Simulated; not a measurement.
# S on W(100): change of the work function

Aim: the work function of W(100) at several coverages of S (hollow site), and the dipole that each adsorbate carries.

Calculated with an electronic-structure code; plane-wave DFT, PBE-D3(BJ), built-in PAW, in the first sound run; inputs show where later runs differ.

## (1) The structure

The cell holds 5 atoms: 5 W. Cell: a = 3.160 Å, b = 3.160 Å, c = 24.320 Å, α = 90.0°, β = 90.0°, γ = 90.0°. Vacuum lies along c.

## (2) The clean slab

The bare slab comes first, as the zero from which every change is counted. The two lowest layers are held at bulk places and the upper ones relax. The dipole correction removes the false field that a one-sided slab makes across the periodic vacuum, so each face gets a flat vacuum level of its own.

File input.yaml:

```yaml
crystal:
  lattice:
    - [3.16, 0.0, 0.0]
    - [0.0, 3.16, 0.0]
    - [0.0, 0.0, 24.32]
  atoms:
    - { symbol: W, position: [0.0, 0.0, 0.3700657895] }
    - { symbol: W, position: [0.5, 0.5, 0.4350328947] }
    - { symbol: W, position: [0.0, 0.0, 0.5] }
    - { symbol: W, position: [0.5, 0.5, 0.5649671053] }
    - { symbol: W, position: [0.0, 0.0, 0.6299342105] }
kpoints:
  mp_grid: { grid: [10, 10, 1] }
hamiltonian:
  xc: pbe
  dispersion: d3bj
scf:
  occupations: { method: fermi_dirac, width: 0.1 }
  convergence: { dr2_threshold: 1.0e-08 }
efield:
  axis: 3
  dipole_correction: true
  ramp_position: 0.97
  ramp_width: 0.06
relax:
  f_tol: 0.02
  max_steps: 60
  constraints: [{ sites: [0, 1] }]
output:
  write_potential: true
  write_density: true
  volumetric_format: npy
```

Command:

```bash
$ dft run input.yaml --threads 4 --pin off --max-ram 12288MiB --backend cpu --events-out ev --progress --plain --runs-dir out
```

Numbers of over 12 decimals in the logs are rounded to 6 here.

The log of the run:

```text
Engine: dft, aarch64-unknown-linux-gnu
Pseudopotentials: kind: paw
Pseudopotential: W, paw, valence charge 14, recommended cutoff 420 eV (normal), W.paw
Functional definition: PBE
  parameter kappa = 0.804
  parameter beta = 0.066725
  exchange = pbe_x(kappa = kappa, mu = beta*pi^2/3)
  correlation = pbe_c(beta = beta)
Crystal: 5 atoms, lattice volume = 242.850 Å³
Basis set: ecut = 420 eV, 4785 PW (Γ), exchange–correlation on 48×48×360 points (8 copies of the dense FFT grid, shifted against one another)
Bands: 42, of which v1, the nominal top of the filled ones, is band 35 counted from 1 (34 counted from 0)
Symmetry: 8 space group operations
k-points: 21 of 100
Non-local potential: W, projectors of the file, l = 0: 3, l = 1: 2, l = 2: 2, l = 3: 1
PAW form: soft (Blöchl's): semilocal exchange-correlation on the pseudo side does not see the compensation charge
PAW one-centre angular grid: W, 590 points (default); XC on 64 Gauss nodes
Initial density: superposition of atomic densities (neutral atoms: chi_scale 0, normalization atom), corrected by the library's trained network
Initial wavefunctions: pseudopotential atomic-orbital guess
Functional: x = pbe(κ = 0.804, μ = 0.219515), c = pbe(β = 0.066725)
SCF iter   1: F=—  HF=-51921.284448 eV  |F-HF|=—  |Δ(HF+E_count)|=         —  Δρ=5.77e-3  dr2=2.38e-1  ethr=1.77e-3  p=0.000 e·Å  D=6.81e-15 V/Å  ΔV_dip=-0.00 eV  dr2_dipole=4.80e-8  V_vac-E_F(+/−)=4.36/4.36 eV  ⟨swp⟩=8.6  Hψ=4224  notcnv=0
efield: sawtooth ramp at fractional position 0.9700 (set: `efield.ramp_position`, or a place that a band, a saddle search or an elastic batch's reference lends), width 0.0600; the density the first Hamiltonian is built on has a dipole p = 0.000 e·Å; the dipole correction subtracts the counter field D = 6.81e-15 V/Å, which shifts the + side's vacuum level by -0.00 eV against the − side's; the planar-averaged density in the ramp window peaks in size at 1.3e-5 e/Å³
preconditioner: auto → LDOS  [metal: Δε(μ)=0.051 eV  Ē_g=4.216 eV  σ=0.100 eV  W_gap=0.13  n_scr=44 (ndim 8)  ℏωp=13.1 eV  f_vac=0.578  D(μ)=6.66/eV (n_scr^D=44)  β→1.0]
SCF iter   2: F=—  HF=-51921.268427 eV  |F-HF|=—  |Δ(HF+E_count)|=   1.60e-2  Δρ=4.23e-3  dr2=9.92e-2  ethr=3.40e-4  p=-0.000 e·Å  D=-4.49e-6 V/Å  ΔV_dip=0.00 eV  dr2_dipole=1.54e-7  V_vac-E_F(+/−)=4.27/4.27 eV  ⟨swp⟩=2.3  Hψ=1521  notcnv=0
SCF iter   3: F=—  HF=-51921.258713 eV  |F-HF|=—  |Δ(HF+E_count)|=   9.71e-3  Δρ=1.05e-3  dr2=7.66e-3  ethr=1.42e-4  p=-0.000 e·Å  D=-1.75e-6 V/Å  ΔV_dip=0.00 eV  dr2_dipole=1.25e-8  V_vac-E_F(+/−)=4.27/4.27 eV  ⟨swp⟩=2.0  Hψ=1340  notcnv=0
SCF iter   4: F=—  HF=-51921.258931 eV  |F-HF|=—  |Δ(HF+E_count)|=   2.18e-4  Δρ=3.29e-4  dr2=3.65e-4  ethr=1.09e-5  p=-0.000 e·Å  D=-2.82e-8 V/Å  ΔV_dip=0.00 eV  dr2_dipole=3.84e-10  V_vac-E_F(+/−)=4.25/4.25 eV  ⟨swp⟩=2.4  Hψ=1204  notcnv=0
SCF iter   5: F=—  HF=-51921.259012 eV  |F-HF|=—  |Δ(HF+E_count)|=   8.08e-5  Δρ=1.30e-4  dr2=2.94e-5  ethr=5.22e-7  p=-0.000 e·Å  D=-2.97e-7 V/Å  ΔV_dip=0.00 eV  dr2_dipole=3.48e-10  V_vac-E_F(+/−)=4.24/4.24 eV  ⟨swp⟩=3.0  Hψ=1372  notcnv=0
SCF iter   6: F=—  HF=-51921.259045 eV  |F-HF|=—  |Δ(HF+E_count)|=   3.34e-5  Δρ=4.90e-5  dr2=6.88e-6  ethr=4.21e-8  p=-0.000 e·Å  D=-2.04e-8 V/Å  ΔV_dip=0.00 eV  dr2_dipole=2.81e-12  V_vac-E_F(+/−)=4.24/4.24 eV  ⟨swp⟩=2.8  Hψ=1605  notcnv=0
SCF iter   7: F=—  HF=-51921.259340 eV  |F-HF|=—  |Δ(HF+E_count)|=   2.95e-4  Δρ=1.24e-5  dr2=3.01e-7  ethr=9.83e-9  p=0.000 e·Å  D=5.29e-8 V/Å  ΔV_dip=-0.00 eV  dr2_dipole=5.86e-12  V_vac-E_F(+/−)=4.24/4.24 eV  ⟨swp⟩=2.6  Hψ=1584  notcnv=0
SCF iter   8: F=—  HF=-51921.259342 eV  |F-HF|=—  |Δ(HF+E_count)|=   1.14e-6  Δρ=3.04e-6  dr2=3.21e-8  ethr=4.30e-10  p=0.000 e·Å  D=4.85e-8 V/Å  ΔV_dip=-0.00 eV  dr2_dipole=3.49e-14  V_vac-E_F(+/−)=4.24/4.24 eV  ⟨swp⟩=3.0  Hψ=1722  notcnv=0
SCF iter   9: F=-51921.259342 eV  HF=-51921.259342 eV  |F-HF|=9.36e-9  |Δ(HF+E_count)|=   8.29e-8  Δρ=9.99e-7  dr2=7.32e-9  ethr=1.43e-11  p=0.000 e·Å  D=6.39e-9 V/Å  ΔV_dip=-0.00 eV  dr2_dipole=2.63e-12  V_vac-E_F(+/−)=4.24/4.24 eV  ⟨swp⟩=11.3  Hψ=6762  notcnv=0
SCF 1 converged in 9 iterations: F = -51921.259342 eV  dr2 = 7.32e-9
  greatest PAW one-centre occupation: 1.000 electrons in one spin orbital (limit 2), on the W atom at site 4 (counted from 0), in its partial waves of l = 0
relax step   1: F+E_penalty+E_count = -51921.25934170 eV  Δ(F+E_penalty+E_count) = +0.000e0 eV  max|allowed force component| = 1.532e0 eV/Å  Δτ_max = 0.0000 Å  (9 SCF iters, accepted)
Initial density: handed on by an earlier stage of this run
Initial wavefunctions: those handed on with the density
SCF iter   1: F=—  HF=-51921.333378 eV  |F-HF|=—  |Δ(HF+E_count)|=         —  Δρ=1.24e-2  dr2=3.25e0  ethr=3.10e-3  p=-0.000 e·Å  D=-2.91e-7 V/Å  ΔV_dip=0.00 eV  dr2_dipole=9.00e-1  V_vac-E_F(+/−)=4.28/4.28 eV  ⟨swp⟩=6.3  Hψ=2649  notcnv=0
efield: sawtooth ramp at fractional position 0.9700 (set: `efield.ramp_position`, or a place that a band, a saddle search or an elastic batch's reference lends), width 0.0600; the density the first Hamiltonian is built on has a dipole p = -0.000 e·Å; the dipole correction subtracts the counter field D = -2.91e-7 V/Å, which shifts the + side's vacuum level by +0.00 eV against the − side's; the planar-averaged density in the ramp window peaks in size at 1.5e-6 e/Å³
preconditioner: auto → LDOS  [metal: Δε(μ)=0.046 eV  Ē_g=4.374 eV  σ=0.100 eV  W_gap=0.11  n_scr=44 (ndim 8)  ℏωp=13.1 eV  f_vac=0.587  D(μ)=5.39/eV (n_scr^D=18)  β→1.0]
SCF iter   2: F=—  HF=-51921.244884 eV  |F-HF|=—  |Δ(HF+E_count)|=   8.85e-2  Δρ=4.72e-3  dr2=3.29e-1  ethr=3.10e-3  p=0.011 e·Å  D=8.46e-3 V/Å  ΔV_dip=-0.21 eV  dr2_dipole=2.03e-2  V_vac-E_F(+/−)=4.01/4.22 eV  ⟨swp⟩=2.3  Hψ=1344  notcnv=0
SCF iter   3: F=—  HF=-51921.221809 eV  |F-HF|=—  |Δ(HF+E_count)|=   2.31e-2  Δρ=1.88e-3  dr2=5.43e-2  ethr=4.70e-4  p=0.003 e·Å  D=2.55e-3 V/Å  ΔV_dip=-0.06 eV  dr2_dipole=2.53e-3  V_vac-E_F(+/−)=4.18/4.24 eV  ⟨swp⟩=2.5  Hψ=1379  notcnv=0
SCF iter   4: F=—  HF=-51921.216873 eV  |F-HF|=—  |Δ(HF+E_count)|=   4.94e-3  Δρ=4.18e-4  dr2=2.18e-3  ethr=7.75e-5  p=0.005 e·Å  D=3.99e-3 V/Å  ΔV_dip=-0.10 eV  dr2_dipole=6.18e-4  V_vac-E_F(+/−)=4.14/4.24 eV  ⟨swp⟩=2.6  Hψ=1271  notcnv=0
SCF iter   5: F=—  HF=-51921.216640 eV  |F-HF|=—  |Δ(HF+E_count)|=   2.33e-4  Δρ=1.43e-4  dr2=1.38e-4  ethr=3.12e-6  p=0.005 e·Å  D=4.09e-3 V/Å  ΔV_dip=-0.10 eV  dr2_dipole=2.09e-7  V_vac-E_F(+/−)=4.14/4.24 eV  ⟨swp⟩=2.8  Hψ=1474  notcnv=0
[...]
SCF iter   7: F=—  HF=-51921.388455 eV  |F-HF|=—  |Δ(HF+E_count)|=   2.93e-4  Δρ=9.06e-6  dr2=3.66e-7  ethr=5.88e-9  p=0.006 e·Å  D=4.26e-3 V/Å  ΔV_dip=-0.10 eV  dr2_dipole=2.97e-8  V_vac-E_F(+/−)=4.14/4.25 eV  ⟨swp⟩=2.8  Hψ=1637  notcnv=0
SCF iter   8: F=—  HF=-51921.388455 eV  |F-HF|=—  |Δ(HF+E_count)|=   3.87e-7  Δρ=3.54e-6  dr2=5.11e-8  ethr=5.24e-10  p=0.006 e·Å  D=4.28e-3 V/Å  ΔV_dip=-0.10 eV  dr2_dipole=3.64e-9  V_vac-E_F(+/−)=4.14/4.25 eV  ⟨swp⟩=3.2  Hψ=1685  notcnv=0
SCF iter   9: F=-51921.388455 eV  HF=-51921.388455 eV  |F-HF|=1.11e-8  |Δ(HF+E_count)|=   7.00e-8  Δρ=1.13e-6  dr2=5.52e-9  ethr=1.43e-11  p=0.006 e·Å  D=4.28e-3 V/Å  ΔV_dip=-0.10 eV  dr2_dipole=3.03e-13  V_vac-E_F(+/−)=4.14/4.25 eV  ⟨swp⟩=11.7  Hψ=6914  notcnv=0
SCF 3 converged in 9 iterations: F = -51921.388455 eV  dr2 = 5.52e-9
relax step   3: F+E_penalty+E_count = -51921.38845519 eV  Δ(F+E_penalty+E_count) = -1.291e-1 eV  max|allowed force component| = 2.321e-1 eV/Å  Δτ_max = 0.0949 Å  (9 SCF iters, accepted)
[...]
relax step   4: F+E_penalty+E_count = -51921.39020989 eV  Δ(F+E_penalty+E_count) = -1.755e-3 eV  max|allowed force component| = 1.231e-1 eV/Å  Δτ_max = 0.0627 Å  (9 SCF iters, accepted)
SCF iter   1: F=—  HF=-51921.395501 eV  |F-HF|=—  |Δ(HF+E_count)|=         —  Δρ=2.32e-3  dr2=1.13e-1  ethr=1.15e-3  p=0.006 e·Å  D=4.83e-3 V/Å  ΔV_dip=-0.12 eV  dr2_dipole=3.38e-2  V_vac-E_F(+/−)=4.14/4.26 eV  ⟨swp⟩=2.4  Hψ=1442  notcnv=0
efield: sawtooth ramp at fractional position 0.9700 (set: `efield.ramp_position`, or a place that a band, a saddle search or an elastic batch's reference lends), width 0.0600; the density the first Hamiltonian is built on has a dipole p = 0.006 e·Å; the dipole correction subtracts the counter field D = 4.83e-3 V/Å, which shifts the + side's vacuum level by -0.12 eV against the − side's; the planar-averaged density in the ramp window peaks in size at 1.1e-6 e/Å³
preconditioner: auto → LDOS  [metal: Δε(μ)=0.020 eV  Ē_g=4.285 eV  σ=0.100 eV  W_gap=0.05  n_scr=44 (ndim 8)  ℏωp=13.1 eV  f_vac=0.583  D(μ)=6.07/eV (n_scr^D=36)  β→1.0]
SCF iter   2: F=—  HF=-51921.393203 eV  |F-HF|=—  |Δ(HF+E_count)|=   2.30e-3  Δρ=8.52e-4  dr2=8.66e-3  ethr=1.62e-4  p=0.005 e·Å  D=4.09e-3 V/Å  ΔV_dip=-0.10 eV  dr2_dipole=7.85e-4  V_vac-E_F(+/−)=4.15/4.25 eV  ⟨swp⟩=1.6  Hψ=1078  notcnv=0
SCF iter   3: F=—  HF=-51921.392771 eV  |F-HF|=—  |Δ(HF+E_count)|=   4.32e-4  Δρ=6.88e-4  dr2=4.35e-3  ethr=1.24e-5  p=0.006 e·Å  D=4.56e-3 V/Å  ΔV_dip=-0.11 eV  dr2_dipole=1.26e-5  V_vac-E_F(+/−)=4.14/4.25 eV  ⟨swp⟩=3.3  Hψ=1527  notcnv=0
SCF iter   4: F=—  HF=-51921.392335 eV  |F-HF|=—  |Δ(HF+E_count)|=   4.37e-4  Δρ=8.19e-5  dr2=3.79e-5  ethr=6.22e-6  p=0.006 e·Å  D=4.43e-3 V/Å  ΔV_dip=-0.11 eV  dr2_dipole=3.30e-8  V_vac-E_F(+/−)=4.14/4.25 eV  ⟨swp⟩=2.1  Hψ=1174  notcnv=0
SCF iter   5: F=—  HF=-51921.392321 eV  |F-HF|=—  |Δ(HF+E_count)|=   1.39e-5  Δρ=2.63e-5  dr2=3.34e-6  ethr=5.41e-8  p=0.006 e·Å  D=4.52e-3 V/Å  ΔV_dip=-0.11 eV  dr2_dipole=1.69e-8  V_vac-E_F(+/−)=4.14/4.25 eV  ⟨swp⟩=3.0  Hψ=1657  notcnv=0
SCF iter   6: F=—  HF=-51921.392613 eV  |F-HF|=—  |Δ(HF+E_count)|=   2.92e-4  Δρ=1.00e-5  dr2=4.36e-7  ethr=4.76e-9  p=0.006 e·Å  D=4.62e-3 V/Å  ΔV_dip=-0.11 eV  dr2_dipole=5.43e-9  V_vac-E_F(+/−)=4.14/4.25 eV  ⟨swp⟩=2.4  Hψ=1350  notcnv=0
SCF iter   7: F=—  HF=-51921.392613 eV  |F-HF|=—  |Δ(HF+E_count)|=   3.29e-7  Δρ=3.18e-6  dr2=8.33e-8  ethr=6.23e-10  p=0.006 e·Å  D=4.69e-3 V/Å  ΔV_dip=-0.11 eV  dr2_dipole=8.79e-9  V_vac-E_F(+/−)=4.14/4.25 eV  ⟨swp⟩=2.9  Hψ=1643  notcnv=0
SCF iter   8: F=—  HF=-51921.392613 eV  |F-HF|=—  |Δ(HF+E_count)|=   6.75e-8  Δρ=1.24e-6  dr2=1.15e-8  ethr=1.19e-10  p=0.006 e·Å  D=4.71e-3 V/Å  ΔV_dip=-0.11 eV  dr2_dipole=9.39e-10  V_vac-E_F(+/−)=4.14/4.25 eV  ⟨swp⟩=2.6  Hψ=1360  notcnv=0
SCF iter   9: F=-51921.392613 eV  HF=-51921.392613 eV  |F-HF|=1.02e-10  |Δ(HF+E_count)|=   1.29e-8  Δρ=3.44e-7  dr2=7.91e-10  ethr=1.43e-11  p=0.006 e·Å  D=4.72e-3 V/Å  ΔV_dip=-0.11 eV  dr2_dipole=3.88e-11  V_vac-E_F(+/−)=4.14/4.25 eV  ⟨swp⟩=11.0  Hψ=6223  notcnv=0
SCF 5 converged in 9 iterations: F = -51921.392613 eV  dr2 = 7.91e-10
relax step   5: F+E_penalty+E_count = -51921.39261304 eV  Δ(F+E_penalty+E_count) = -2.403e-3 eV  max|allowed force component| = 6.166e-3 eV/Å  Δτ_max = 0.0257 Å  (9 SCF iters, accepted)
NSCF: frozen V_eff on 21 k-points
the band table was solved once a step of the walk had ended and its energy, with any forces and stress, was formed, with the checks that follow a solve (4282 applications of the Hamiltonian). They found nothing against the state; the energy, forces and stress were not computed again (output.eigenvalues in the input reference)
WARN: The output density's exchange-correlation potential varies sharply where the density is thin. Do not read a vacuum level from v_tot or v_xc, or from such a field of the output density. On a cell that repeats whose density bears no net charge and no dipole along the vacuum's axis use v_es (v_loc + v_h of the components); under efield.dipole_correction with no amplitude use v_es + v_field, which holds any externa [...]
SCF converged after 9 iterations
Free energy (F): -51921.392613 eV
Harris-Foulkes:  -51921.392613 eV  (|F-HF|=1.02e-10)
Internal energy: -51921.197237 eV  (E = F + TS)
E sigma→0 (E₀):  -51921.294925 eV
Entropy (-TS):   -0.195376 eV (-39.075 meV/atom)
Fermi energy:    4.618483 eV
Dipole field:    D = 0.004715 V/Å  (p = 0.006328 e·Å, saw-weighted, corrected)
Work function:   Φ+ = 4.1370 eV   Φ− = 4.2516 eV
Levels:          The Fermi level and band energies are counted from a zero that moves with the ramp; work functions are not
--- Per-component energies (eV) ---
  E_band       = -1645.849851
  E_kinetic    = 2240.777953
  E_local      = -86607.841487  (includes V_loc(G=0)·N_el)
  E_nonlocal   = 8.172932
  E_hartree    = 42261.738514
  E_xc         = -1327.969837
  E_vxc        = -1185.084972  (∫ρ·V_xc dr)
  E_paw        = -42813.085938  (= ΣΔE_a)
  E_vpaw       = -625.356982  (= ΣTr[D̂ρ^β])
  E_aug_tail   = -0.000291  (compensation charges beyond the density's cutoff)
  E_efield     = 0.000015  (sawtooth field / dipole correction)
  E_vefield    = 0.007920  (∫n·V_field dr)
  E_ewald      = 34319.368912
  E_disp       = -2.358010  (pairwise vdW)
  E_smearing   = -0.195376  (= −TS)
  E_closure    = 0.000000  (closes the sum)
  Σ components = -51921.392613   (vs F -51921.392613, Δ=0.00e0)
--- Forces (eV/Å), atoms counted from 1 ---
  atom   1  W      0.00000000     0.00000000     1.31045025
  atom   2  W     -0.00000000    -0.00000000    -1.31633868
  atom   3  W      0.00000000    -0.00000000     0.00616585
  atom   4  W      0.00000000     0.00000000     0.00073514
  atom   5  W     -0.00000000     0.00000000    -0.00100447
  max |Σ_I F_I| component: 8.08e-6 eV/Å
--- Band table (eV; the first three rows and the last of 21) ---
  k-point 0: bands = [... 31 lower, 3.9533, 3.9533, 4.2712, 4.4072, 4.5761, 4.6832, 4.7072, 4.7072, ... 3 higher]
  k-point 1: bands = [... 31 lower, 3.9600, 4.0425, 4.0769, 4.2531, 4.4782, 4.7533, 5.3608, 5.3635, ... 3 higher]
  k-point 2: bands = [... 31 lower, 3.6929, 3.7409, 3.8958, 3.9836, 4.9915, 5.2891, 5.4272, 5.6922, ... 3 higher]
  k-point 20: bands = [... 31 lower, 3.6620, 3.6620, 6.3942, 6.3942, 6.4343, 6.5844, 7.0105, 7.0105, ... 3 higher]
--- Relaxed structure (5 steps of the walk, 4 accepted, 0 SCFs on fresh bases) ---
  F+E_penalty+E_count = -51921.39261304 eV   max|allowed force component| = 6.166e-3 eV/Å
  atoms:
    - { symbol: W, position: [0.0, 0.0, 0.3700657895] }
    - { symbol: W, position: [0.500000, 0.500000, 0.435033] }
    - { symbol: W, position: [-1.1812357071607194e-18, 0, 0.499210] }
    - { symbol: W, position: [0.500000, 0.500000, 0.566264] }
    - { symbol: W, position: [-8.107330739519014e-18, 0, 0.624512] }
```

Run time: 27 s. Hardware: 4 threads of Arm Neoverse V1, shared host; peak memory 0.62 GiB.

Step by step:

| step | energy less that of the first step (eV) | largest force component (eV/Å) |
| --- | --- | --- |
| 1 | 0.0000 | 1.5320 |
| 2 | 0.0424 | 2.0768 |
| 3 | -0.1291 | 0.2321 |
| 4 | -0.1309 | 0.1231 |
| 5 | -0.1333 | 0.0062 |

Relaxation step 2 was tried and not accepted.

The run keeps the 8 symmetry operations that it works with, so distortions that break them were not tested.

The atoms that moved most (Å):

| atom | dx | dy | dz | length |
| --- | --- | --- | --- | --- |
| W5 | 0.000 | 0.000 | -0.132 | 0.132 |
| W4 | 0.000 | 0.000 | 0.032 | 0.032 |
| W3 | 0.000 | 0.000 | -0.019 | 0.019 |

The relaxed structure:

```cif
data_structure
_symmetry_space_group_name_H-M 'P 1'
_symmetry_Int_Tables_number 1
_cell_length_a 3.1600
_cell_length_b 3.1600
_cell_length_c 24.3200
_cell_angle_alpha 90.000
_cell_angle_beta 90.000
_cell_angle_gamma 90.000
_cell_volume 242.85
loop_
_atom_site_label
_atom_site_type_symbol
_atom_site_fract_x
_atom_site_fract_y
_atom_site_fract_z
_atom_site_occupancy
W1 W 0.00000 0.00000 0.37007 1
W2 W 0.50000 0.50000 0.43503 1
W3 W 0.00000 0.00000 0.49921 1
W4 W 0.50000 0.50000 0.56626 1
W5 W 0.00000 0.00000 0.62451 1
```

This step gave:

| Item | Value |
| --- | --- |
| energy at zero smearing | -51921.2949 eV |
| work function, upper face | 4.137 eV |
| work function, lower face | 4.252 eV |
| dipole along the normal | 0.006328 e·Å |
| step between the vacuum levels | -0.1147 eV |

Running mean over 1.58 Å of the planar mean; the ramp of the sawtooth is left out. Table of electron's electrostatic potential energy less the Fermi level by z:

| z (Å) | electron's electrostatic potential energy less the Fermi level (eV) |
| --- | --- |
| 3 | 4.25 |
| 4 | 4.25 |
| 5 | 4.24 |
| 6 | 4.16 |
| 7 | 3.41 |
| 8 | -2.57 |
| 9 | -11.3 |
| 10 | -12.4 |
| 11 | -12.8 |
| 12 | -12.7 |
| 13 | -12.2 |
| 14 | -13.6 |
| 15 | -12.9 |
| 16 | -4.67 |
| 17 | 2.91 |
| 18 | 4.00 |
| 19 | 4.12 |
| 20 | 4.14 |
| 21 | 4.14 |

The relaxation took 5 steps and lowered the energy by 0.13 eV; the largest force on the free atoms ends at 0.0062 eV/Å.

The work function of the upper face is 4.14 eV.

(Continued in part 2 of 5.)

[Logs are printed without paths, hosts, clocks, repeated set-up lines and the standing remarks that a program may print on its own settings, such as how far it seeks lower states.]

[Hosts, paths, dates, database ids (printed as entryN), source tags and the programs' standing remarks are cut or masked in the printed files.]

[Maps of the electrostatic potential energy from the program leave out the sawtooth potential of an applied field or a dipole correction, so their vacuum need not be flat; planar profiles and work functions include it.]
